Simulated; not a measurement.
# How the conductance of ZrB2/MoSe2/Hf changes with thickness, part 4 of 6

Aim: the conductance of ZrB2/MoSe2/Hf junctions as the barrier thickens. The lower electrode is ZrB2 AlB2(0001), the upper one Hf hcp(0001); the barrier is MoSe2 3R layers (two layers in the relaxed core). In the first transport cell, after relaxation, the nearest pair of electrode and barrier is B–Se at 3.25 Å, at a slant, too long for a bond, at the lower face and Hf–Se at 2.73 Å, along the normal, at the upper one. A gap without bonds adds to the barrier. All share a net of side 3.18 Å, which strains the lower electrode by +0.0 %, the upper one by -0.6 % and the barrier by -3.6 %, against typed lattice constants near PBE's. The first steps treat the bulk electrodes alone.

PBE+D3(BJ) DFT, plane waves, PAW files (the session's first sound run).

So far, transmission at the Fermi level (a spin, zone mean): step 5 (T(E) of the junction) 3.3e-4. Also channels of the lower lead: step 5 0.340.

## 6. Conductance, atomic planes in the barrier 3, gap between the electrodes 8.87 Å

Level of this step: PBE DFT, plane waves, PAW files; ballistic transmission by layer matching between semi-infinite leads.

System of this step: ZrB2/MoSe2/Hf. The cell holds 37 atoms: 16 B, 7 Zr, 2 Se, 1 Mo and 11 Hf. Cell: a = 3.180 Å, b = 3.180 Å, c = 72.194 Å, α = 90.0°, β = 90.0°, γ = 120.0°. Regions: left electrode, 23 atoms (16 B and 7 Zr); barrier, 3 atoms (2 Se and 1 Mo); right electrode, 11 atoms (11 Hf). Vacuum lies along c.

The conductance needs T(E) within ten thermal energies of the Fermi level, on steps under 1.5 kT, and a finer mesh (30×30), since the current can rest on few wavevectors.

The input, input.yaml:

```yaml
crystal:
  lattice:
    - [3.18, 0.0, 0.0]
    - [-1.59, 2.753960784, 0.0]
    - [0.0, 0.0, 72.1937475269]
  atoms:
    - { symbol: B, position: [0.33333333, 0.66666667, 0.0969613054] }
    - { symbol: B, position: [0.66666667, 0.33333333, 0.0969613054] }
    - { symbol: Zr, position: [0.0, 0.0, 0.1211273832] }
    - { symbol: B, position: [0.33333333, 0.66666667, 0.145293461] }
    - { symbol: B, position: [0.66666667, 0.33333333, 0.145293461] }
    - { symbol: Zr, position: [0.0, 0.0, 0.1694595387] }
    - { symbol: B, position: [0.33333333, 0.66666667, 0.1936256165] }
    - { symbol: B, position: [0.66666667, 0.33333333, 0.1936256165] }
    - { symbol: Zr, position: [0.0, 0.0, 0.2177916943] }
    - { symbol: B, position: [0.33333333, 0.66666667, 0.2419577721] }
    - { symbol: B, position: [0.66666667, 0.33333333, 0.2419577721] }
    - { symbol: Zr, position: [0.0, 0.0, 0.2661238499] }
    - { symbol: B, position: [0.33333333, 0.66666667, 0.2902899277] }
    - { symbol: B, position: [0.66666667, 0.33333333, 0.2902899277] }
    - { symbol: Zr, position: [0.0, 0.0, 0.3144560055] }
    - { symbol: B, position: [0.33333333, 0.66666667, 0.3386220833] }
    - { symbol: B, position: [0.66666667, 0.33333333, 0.3386220833] }
    - { symbol: Zr, position: [0.0, 0.0, 0.3627881611] }
    - { symbol: B, position: [0.33333333, 0.66666667, 0.3869542389] }
    - { symbol: B, position: [0.66666667, 0.33333333, 0.3869542389] }
    - { symbol: Zr, position: [0.0, 0.0, 0.4111203167] }
    - { symbol: B, position: [0.33333333, 0.66666667, 0.43394711] }
    - { symbol: B, position: [0.66666667, 0.33333333, 0.4337952684] }
    - { symbol: Se, position: [0.0, 0.0, 0.4710680564] }
    - { symbol: Mo, position: [0.66666667, 0.33333333, 0.4949071726] }
    - { symbol: Se, position: [0.0, 0.0, 0.5189226457] }
    - { symbol: Hf, position: [0.0, 0.0, 0.556782266] }
    - { symbol: Hf, position: [0.66666667, 0.33333333, 0.590521046] }
    - { symbol: Hf, position: [0.0, 0.0, 0.6252452291] }
    - { symbol: Hf, position: [0.66666667, 0.33333333, 0.6599694123] }
    - { symbol: Hf, position: [0.0, 0.0, 0.6946935955] }
    - { symbol: Hf, position: [0.66666667, 0.33333333, 0.7294177787] }
    - { symbol: Hf, position: [0.0, 0.0, 0.7641419619] }
    - { symbol: Hf, position: [0.66666667, 0.33333333, 0.7988661451] }
    - { symbol: Hf, position: [0.0, 0.0, 0.8335903283] }
    - { symbol: Hf, position: [0.66666667, 0.33333333, 0.8683145114] }
    - { symbol: Hf, position: [0.0, 0.0, 0.9030386946] }
kpoints:
  mp_grid: { grid: [12, 12, 1] }
scf:
  occupations: { method: fermi_dirac, width: 0.1 }
  max_iter: 150
hamiltonian:
  xc: pbe
output:
  transmission:
    kmesh: [30, 30]
    e_range: [-0.26, 0.27]
    de: 0.0375
    leads: [[9, 12], [31, 33]]
```

Command:

```console
$ dft run input.yaml --threads 4 --pin off --max-ram 10240MiB --backend cpu --events-out ev --progress --plain --runs-dir out
```

Numbers of over 12 decimals in the logs are rounded to 6 here.

The program printed:

```text
[...]
Crystal: 37 atoms, lattice volume = 632.244 Å³
Basis set: ecut = 420 eV, 12409 PW (Γ)
Bands: 279, of which v1, the nominal top of the filled ones, is band 232 counted from 1 (231 counted from 0)
Symmetry: 6 space group operations
[...]
k-points: 19 of 144 (time reversal used)
[...]
SCF iter   1: F=—  HF=-220630.515854 eV  |F-HF|=—  |Δ(HF+E_count)|=         —  Δρ=1.36e-2  dr2=1.46e2  ethr=1.77e-3  ⟨swp⟩=7.6  Hψ=21296  notcnv=0  defer=95
[...]
SCF iter  13: F=-220629.319645 eV  HF=-220629.319645 eV  |F-HF|=5.35e-8  |Δ(HF+E_count)|=   3.05e-8  Δρ=1.05e-6  dr2=6.38e-8  ethr=2.16e-11  ⟨swp⟩=25.3  Hψ=25933  notcnv=0
SCF 1 converged in 13 iterations: F = -220629.319645 eV  dr2 = 6.38e-8
[...]
transmission: 489 of 4823 steps passed
transmission: 966 of 4823 steps passed
[...]
transmission: 4823 of 4823 steps passed
SCF converged after 13 iterations
Free energy (F): -220629.319645 eV
[...]
Internal energy: -220628.771391 eV  (E = F + TS)
E sigma→0 (E₀):  -220629.045518 eV
Entropy (-TS):   -0.548254 eV (-14.818 meV/atom)
Fermi energy:    13.642789 eV
[...]
--- Band table (eV; the first three rows and the last of 19) ---
  k-point 0: bands = [... 228 lower, 14.3123, 14.4417, 14.4632, 14.6124, 14.6124, 14.6196, 14.6196, 14.6916, ... 43 higher]
  k-point 1: bands = [... 228 lower, 14.3241, 14.3439, 14.3955, 14.4490, 14.4795, 14.5306, 14.5848, 14.6103, ... 43 higher]
  k-point 2: bands = [... 228 lower, 13.7060, 13.7670, 13.9329, 13.9805, 14.0328, 14.1926, 14.2320, 14.3920, ... 43 higher]
  k-point 18: bands = [... 228 lower, 12.7523, 13.3681, 13.4945, 13.5224, 13.5502, 13.6301, 13.6622, 13.7016, ... 43 higher]
--- Transmission ---
  basis      : 85 plane waves across, 53 finite elements along
  points     : 91, standing for a mesh of 30 x 30
  filling    : by the input's occupations and mesh, since the crystals that have channels conduct as metals do. If one of these is a semiconductor, that mesh has misplaced its level
[...]
crystal 0  : Zr1B2, at the sites [9, 12], period 3.4893 Å, over 24.42 Å; its Hamiltonian steps by up to 58.4 meV: too much for a lead, lay more layers or, if its atoms are ordered, name the step of that order
[...]
filled         : 120.7 meV under the level at which it is neutral
    channels       : 2.877778e-1 a spin
    conductance    : 2.5631e14 S/m² at 300 K; may be off by some 0.0 % by where its bands' edges are placed, 23.4 % from the k-mesh, 13.3 % from the distance to neutral
    slowest decay  : 0.0223 /Å at (0.1000, 0.0667)
[...]
filled         : 26.3 meV under the level at which it is neutral
    channels       : 6.866667e-1 a spin
[...]
slowest decay  : 0.0599 /Å at (0.4333, 0.1333)
  junction   : crystal 0 to crystal 1, 21.13 to 49.60 Å
    transmission   : 1.863530e-2 a spin
    conductance    : 1.6575e13 S/m² at 300 K (2.8672e13 on every other point, 1.6882e13 on every other energy)
    error estimate : 1.9 % from the energy spacing and 1.3 % from band edges of the leads and from resonances (wavevectors taken as independent; lower de), 60.8 % from the k-mesh, 34.6 % from the steps of its leads' Hamiltonians or their offsets (lay more layers), 3.6 % from the distance to neutral
    resistance     : 5.7538e-2 Ω µm² beyond half of each lead's own
```

Wall time 6.9 min (4 threads of Arm Neoverse V1, shared host); peak memory 5 GiB.

This step gave:

* free energy: -220629.3196 eV
* Fermi energy: 13.64 eV
* transmission at the Fermi level (a spin, zone mean): 0.01864
* channels of the lower lead: 0.2878
* channels of the upper lead: 0.6867
* potential step in the lower lead: 58.4 meV
* ballistic conductance of the lower lead: 2.56e14 S/m²
* potential step in the upper lead: 23.6 meV
* ballistic conductance of the upper lead: 5.94e14 S/m²
* junction conductance: 1.66e13 S/m²
* error estimates by source, in the log's order: 1.9, 1.3, 60.8, 34.6, 3.6 %
* resistance-area product beyond the leads: 0.05754 Ω um²

One spin. Transmission, zone mean against energy, zero at the Fermi level:

```tsv
energy (eV)	transmission, zone mean
-0.260	3.2e-4
-0.223	4.2e-4
-0.185	0.00168
-0.147	0.00299
-0.110	0.0144
-0.072	0.0191
-0.035	0.0187
0.003	0.0186
0.040	0.0190
0.077	0.0210
0.115	0.0180
0.152	0.0197
0.190	0.0219
0.228	0.0251
0.265	0.0282
```

One spin. Open channels, zone mean against energy, zero at the Fermi level:

```tsv
energy (eV)	lower lead	upper lead
-0.260	0.214	0.487
-0.223	0.201	0.533
-0.185	0.181	0.573
-0.147	0.201	0.658
-0.110	0.201	0.624
-0.072	0.281	0.611
-0.035	0.314	0.678
0.003	0.288	0.687
0.040	0.288	0.66
0.077	0.288	0.68
0.115	0.308	0.787
0.152	0.361	0.813
0.190	0.401	0.88
0.228	0.414	0.967
0.265	0.403	1.03
```

Transmission over k1 and k2. At 0.0025 eV from the Fermi level.

Values, 12 rows by 16 columns, each cell a mean:
```
0.000 0.000 0.000 0.001 0.002 0.001 0.000 0.000 0.000 0.000 0.024 0.225 0.000 0.133 0.110 0.006
0.008 0.000 0.000 0.000 0.000 0.000 0.000 0.000 0.000 0.000 0.021 0.223 0.000 0.000 0.032 0.204
0.023 0.000 0.000 0.000 0.000 0.000 0.000 0.000 0.000 0.000 0.000 0.023 0.000 0.000 0.000 0.000
0.031 0.000 0.000 0.000 0.000 0.000 0.045 0.000 0.000 0.000 0.000 0.000 0.010 0.155 0.142 0.210
0.000 0.000 0.000 0.000 0.017 0.028 0.002 0.002 0.001 0.034 0.011 0.000 0.000 0.000 0.000 0.000
0.000 0.000 0.000 0.000 0.000 0.000 0.002 0.002 0.002 0.002 0.000 0.000 0.000 0.000 0.000 0.000
0.000 0.000 0.000 0.000 0.000 0.000 0.023 0.002 0.002 0.002 0.002 0.022 0.000 0.000 0.000 0.000
0.025 0.025 0.028 0.003 0.000 0.000 0.022 0.000 0.001 0.002 0.001 0.022 0.000 0.000 0.000 0.000
0.116 0.126 0.159 0.063 0.001 0.001 0.000 0.000 0.000 0.033 0.011 0.000 0.000 0.000 0.000 0.003
0.124 0.014 0.000 0.000 0.049 0.090 0.000 0.000 0.000 0.000 0.000 0.000 0.000 0.000 0.000 0.001
0.017 0.133 0.052 0.000 0.061 0.141 0.000 0.000 0.000 0.000 0.000 0.000 0.000 0.000 0.000 0.000
0.000 0.005 0.134 0.065 0.064 0.140 0.000 0.000 0.000 0.000 0.005 0.026 0.010 0.021 0.000 0.000
```
Columns: k1 (b1) from -0.5 to 0.467; rows upwards: k2 (b2) from -0.5 to 0.467.

G = 1.7e13 S/m² (1/G = 0.0603 Ω µm²). The largest error estimate is 61 %, from the mesh across the current. In the worse lead the potential repeats within 58 meV, which the program flags as too much for a lead, so G carries that doubt. By hand, Landauer's formula with T at one energy: G = (e²/h) ΣT / A = 3.874e-5 S × 0.0373 / 8.758 Å² = 1.6e13 S/m², with T summed over both spins. The printed value averages T over the Fermi window and is 1.0 times this.

## 7. Conductance, 40 atoms

System of this step: ZrB2/MoSe2/Hf. The cell holds 40 atoms: 16 B, 7 Zr, 4 Se, 2 Mo and 11 Hf. Cell: a = 3.180 Å, b = 3.180 Å, c = 78.617 Å, α = 90.0°, β = 90.0°, γ = 120.0°. Regions: left electrode, 23 atoms (16 B and 7 Zr); barrier, 6 atoms (4 Se and 2 Mo); right electrode, 11 atoms (11 Hf). Vacuum lies along c.

Barrier layers are added or taken out in the middle, and the relaxed faces stay.

The input, input.yaml:

```yaml
crystal:
  lattice:
    - [3.18, 0.0, 0.0]
    - [-1.59, 2.753960784, 0.0]
    - [0.0, 0.0, 78.616562306]
  atoms:
    - { symbol: B, position: [0.33333333, 0.66666667, 0.089039762] }
    - { symbol: B, position: [0.66666667, 0.33333333, 0.089039762] }
    - { symbol: Zr, position: [0.0, 0.0, 0.11123152] }
    - { symbol: B, position: [0.33333333, 0.66666667, 0.1334232779] }
    - { symbol: B, position: [0.66666667, 0.33333333, 0.1334232779] }
    - { symbol: Zr, position: [0.0, 0.0, 0.1556150358] }
    - { symbol: B, position: [0.33333333, 0.66666667, 0.1778067937] }
    - { symbol: B, position: [0.66666667, 0.33333333, 0.1778067937] }
    - { symbol: Zr, position: [0.0, 0.0, 0.1999985516] }
    - { symbol: B, position: [0.33333333, 0.66666667, 0.2221903095] }
    - { symbol: B, position: [0.66666667, 0.33333333, 0.2221903095] }
    - { symbol: Zr, position: [0.0, 0.0, 0.2443820674] }
    - { symbol: B, position: [0.33333333, 0.66666667, 0.2665738254] }
    - { symbol: B, position: [0.66666667, 0.33333333, 0.2665738254] }
    - { symbol: Zr, position: [0.0, 0.0, 0.2887655833] }
    - { symbol: B, position: [0.33333333, 0.66666667, 0.3109573412] }
    - { symbol: B, position: [0.66666667, 0.33333333, 0.3109573412] }
    - { symbol: Zr, position: [0.0, 0.0, 0.3331490991] }
    - { symbol: B, position: [0.33333333, 0.66666667, 0.355340857] }
    - { symbol: B, position: [0.66666667, 0.33333333, 0.355340857] }
    - { symbol: Zr, position: [0.0, 0.0, 0.3775326149] }
    - { symbol: B, position: [0.33333333, 0.66666667, 0.3984945052] }
    - { symbol: B, position: [0.66666667, 0.33333333, 0.3983550688] }
    - { symbol: Se, position: [0.0, 0.0, 0.4325827451] }
    - { symbol: Mo, position: [0.66666667, 0.33333333, 0.4544742535] }
    - { symbol: Se, position: [0.0, 0.0, 0.4762135221] }
    - { symbol: Se, position: [0.66666667, 0.33333333, 0.5144043264] }
    - { symbol: Mo, position: [0.33333333, 0.66666667, 0.5361722392] }
    - { symbol: Se, position: [0.66666667, 0.33333333, 0.5582256964] }
    - { symbol: Hf, position: [0.66666667, 0.33333333, 0.592992262] }
    - { symbol: Hf, position: [0.33333333, 0.66666667, 0.6239746517] }
    - { symbol: Hf, position: [0.66666667, 0.33333333, 0.655861939] }
    - { symbol: Hf, position: [0.33333333, 0.66666667, 0.6877492264] }
    - { symbol: Hf, position: [0.66666667, 0.33333333, 0.7196365138] }
    - { symbol: Hf, position: [0.33333333, 0.66666667, 0.7515238011] }
    - { symbol: Hf, position: [0.66666667, 0.33333333, 0.7834110885] }
    - { symbol: Hf, position: [0.33333333, 0.66666667, 0.8152983759] }
    - { symbol: Hf, position: [0.66666667, 0.33333333, 0.8471856632] }
    - { symbol: Hf, position: [0.33333333, 0.66666667, 0.8790729506] }
    - { symbol: Hf, position: [0.66666667, 0.33333333, 0.910960238] }
kpoints:
  mp_grid: { grid: [12, 12, 1] }
scf:
  occupations: { method: fermi_dirac, width: 0.1 }
  max_iter: 150
hamiltonian:
  xc: pbe
output:
  transmission:
    kmesh: [30, 30]
    e_range: [-0.26, 0.27]
    de: 0.0375
    leads: [[9, 12], [34, 36]]
```

The program printed:

```text
[...]
Crystal: 40 atoms, lattice volume = 688.492 Å³
Basis set: ecut = 420 eV, 13547 PW (Γ)
Bands: 306, of which v1, the nominal top of the filled ones, is band 255 counted from 1 (254 counted from 0)
Symmetry: 6 space group operations
[...]
k-points: 19 of 144 (time reversal used)
[...]
SCF iter   1: F=—  HF=-236526.405948 eV  |F-HF|=—  |Δ(HF+E_count)|=         —  Δρ=1.27e-2  dr2=1.59e2  ethr=1.77e-3  ⟨swp⟩=7.2  Hψ=22401  notcnv=0  defer=103
[...]
SCF iter  13: F=-236525.236631 eV  HF=-236525.236631 eV  |F-HF|=4.04e-8  |Δ(HF+E_count)|=   2.52e-8  Δρ=1.25e-6  dr2=6.14e-8  ethr=1.96e-11  ⟨swp⟩=14.1  Hψ=20911  notcnv=0
SCF 1 converged in 13 iterations: F = -236525.236631 eV  dr2 = 6.14e-8
[...]
transmission: 561 of 5551 steps passed
transmission: 1118 of 5551 steps passed
[...]
transmission: 5551 of 5551 steps passed
SCF converged after 13 iterations
Free energy (F): -236525.236631 eV
[...]
Internal energy: -236524.663559 eV  (E = F + TS)
E sigma→0 (E₀):  -236524.950095 eV
Entropy (-TS):   -0.573072 eV (-14.327 meV/atom)
Fermi energy:    13.658127 eV
[...]
--- Band table (eV; the first three rows and the last of 19) ---
  k-point 0: bands = [... 251 lower, 14.3277, 14.4748, 14.4783, 14.6280, 14.6280, 14.6352, 14.6352, 14.7050, ... 47 higher]
  k-point 1: bands = [... 251 lower, 14.3384, 14.3579, 14.4109, 14.4650, 14.4954, 14.5467, 14.5989, 14.6244, ... 47 higher]
  k-point 2: bands = [... 251 lower, 13.7214, 13.7788, 13.9478, 13.9922, 14.0481, 14.2444, 14.2492, 14.3886, ... 47 higher]
  k-point 18: bands = [... 251 lower, 13.2349, 13.5110, 13.5379, 13.5706, 13.6636, 13.6776, 13.7042, 13.7956, ... 47 higher]
--- Transmission ---
  basis      : 85 plane waves across, 61 finite elements along
  points     : 91, standing for a mesh of 30 x 30
[...]
filled         : 119.6 meV under the level at which it is neutral
    channels       : 2.877778e-1 a spin
[...]
slowest decay  : 0.0230 /Å at (0.1000, 0.0667)
[...]
filled         : 26.2 meV under the level at which it is neutral
    channels       : 6.866667e-1 a spin
[...]
slowest decay  : 0.0599 /Å at (0.4333, 0.1333)
  junction   : crystal 0 to crystal 1, 20.78 to 56.02 Å
    transmission   : 2.029090e-3 a spin
[...]
resistance     : 5.6436e-1 Ω µm² beyond half of each lead's own
```

Run time: 8.3 min. Hardware: 4 threads; peak memory 5.7 GiB.

This step gave:

* free energy: -236525.2366 eV
* Fermi energy: 13.66 eV
* transmission at the Fermi level (a spin, zone mean): 0.002029
* potential step in the lower lead: 55.8 meV
* potential step in the upper lead: 25.2 meV
* junction conductance: 1.76e12 S/m²
* error estimates by source, in the log's order: 19.3, 0.3, 45.6, 83.7, 32.5 %
* resistance-area product beyond the leads: 0.5644 Ω um²

One spin. Table of transmission, zone mean by energy, zero at the Fermi level:

```tsv
energy (eV)	transmission, zone mean
-0.260	7.5e-6
-0.223	1.1e-5
-0.185	1.7e-5
-0.147	0.00368
-0.110	0.00111
-0.072	0.00313
-0.035	0.00227
0.003	0.00203
0.040	0.00156
0.077	0.00142
0.115	0.00122
0.152	0.00132
0.190	0.00146
0.228	0.00168
0.265	0.00185
```

One spin. Open channels, zone mean against energy, zero at the Fermi level:

```tsv
energy (eV)	lower lead	upper lead
-0.260	0.214	0.513
-0.223	0.201	0.533
-0.185	0.181	0.573
-0.147	0.201	0.658
-0.110	0.214	0.624
-0.072	0.281	0.611
-0.035	0.314	0.678
0.003	0.288	0.687
0.040	0.288	0.66
0.077	0.301	0.68
0.115	0.308	0.787
0.152	0.348	0.813
0.190	0.401	0.88
0.228	0.414	0.967
0.265	0.403	1.03
```

Transmission over k1 and k2. At 0.0025 eV from the Fermi level; zeros and values more than six decades under the largest are shown at that floor.

log10 of the mean of each cell; the least values stand at a floor. Values, 12 rows by 16 columns:
```
-7.2 -7.2 -7.2 -4.6 -4.4 -4.5 -7.2 -7.2 -7.2 -7.2 -2.5 -1.6 -7.2 -1.9 -1.7 -3.2
-3.6 -7.2 -7.2 -7.2 -7.2 -7.2 -7.2 -7.2 -7.2 -7.2 -2.6 -1.6 -7.2 -7.2 -2.2 -1.6
-3.2 -5.2 -7.2 -7.2 -7.2 -7.2 -7.2 -7.2 -7.2 -7.2 -7.2 -3.2 -7.2 -7.2 -7.2 -7.2
-3.0 -5.2 -7.2 -7.2 -7.2 -7.2 -2.7 -7.2 -7.2 -7.2 -7.2 -7.2 -3.6 -1.9 -1.6 -1.6
-7.2 -7.2 -7.2 -7.2 -3.1 -2.9 -5.3 -5.2 -5.5 -2.8 -3.3 -7.2 -7.2 -7.2 -7.2 -7.2
-7.2 -7.2 -7.2 -7.2 -7.2 -6.2 -5.4 -4.7 -4.6 -5.2 -6.3 -7.2 -7.2 -7.2 -7.2 -7.2
-7.2 -7.2 -7.2 -7.2 -7.2 -7.2 -3.0 -5.2 -4.7 -5.1 -5.3 -3.0 -7.2 -7.2 -7.2 -7.2
-2.5 -2.5 -2.5 -4.0 -7.2 -7.2 -3.0 -6.0 -5.7 -5.5 -5.8 -3.0 -7.2 -7.2 -7.2 -7.2
-2.1 -1.7 -1.7 -2.4 -4.5 -4.8 -7.2 -7.2 -7.2 -2.8 -3.3 -7.2 -7.2 -7.2 -7.2 -4.1
-2.1 -3.0 -7.2 -7.2 -2.5 -2.2 -7.2 -7.2 -7.2 -7.2 -7.2 -7.2 -7.2 -7.2 -7.2 -4.6
-2.6 -1.7 -2.0 -7.2 -2.0 -1.6 -7.2 -7.2 -7.2 -7.2 -7.2 -7.2 -7.2 -7.2 -7.2 -7.2
-7.2 -3.2 -1.8 -2.4 -2.2 -1.9 -7.2 -7.2 -7.2 -7.2 -3.8 -3.1 -3.6 -3.2 -7.2 -7.2
```
Columns: k1 (b1) from -0.5 to 0.467; rows upwards: k2 (b2) from -0.5 to 0.467.

G = 1.8e12 S/m² (1/G = 0.567 Ω µm²), 0.11 times the step before of this kind. The largest error estimate is 84 %, from the leads' potential steps. In the worse lead the potential repeats within 56 meV, which the program flags as too much for a lead, so G carries that doubt.

[end of part 4 of 6]

[Logs are printed without paths, hosts, clocks, repeated set-up lines and the standing remarks that a program may print on its own settings, such as how far it seeks lower states.]

[Hosts, paths, dates, database ids (printed as entryN), source tags and the programs' standing remarks are cut or masked in the printed files.]
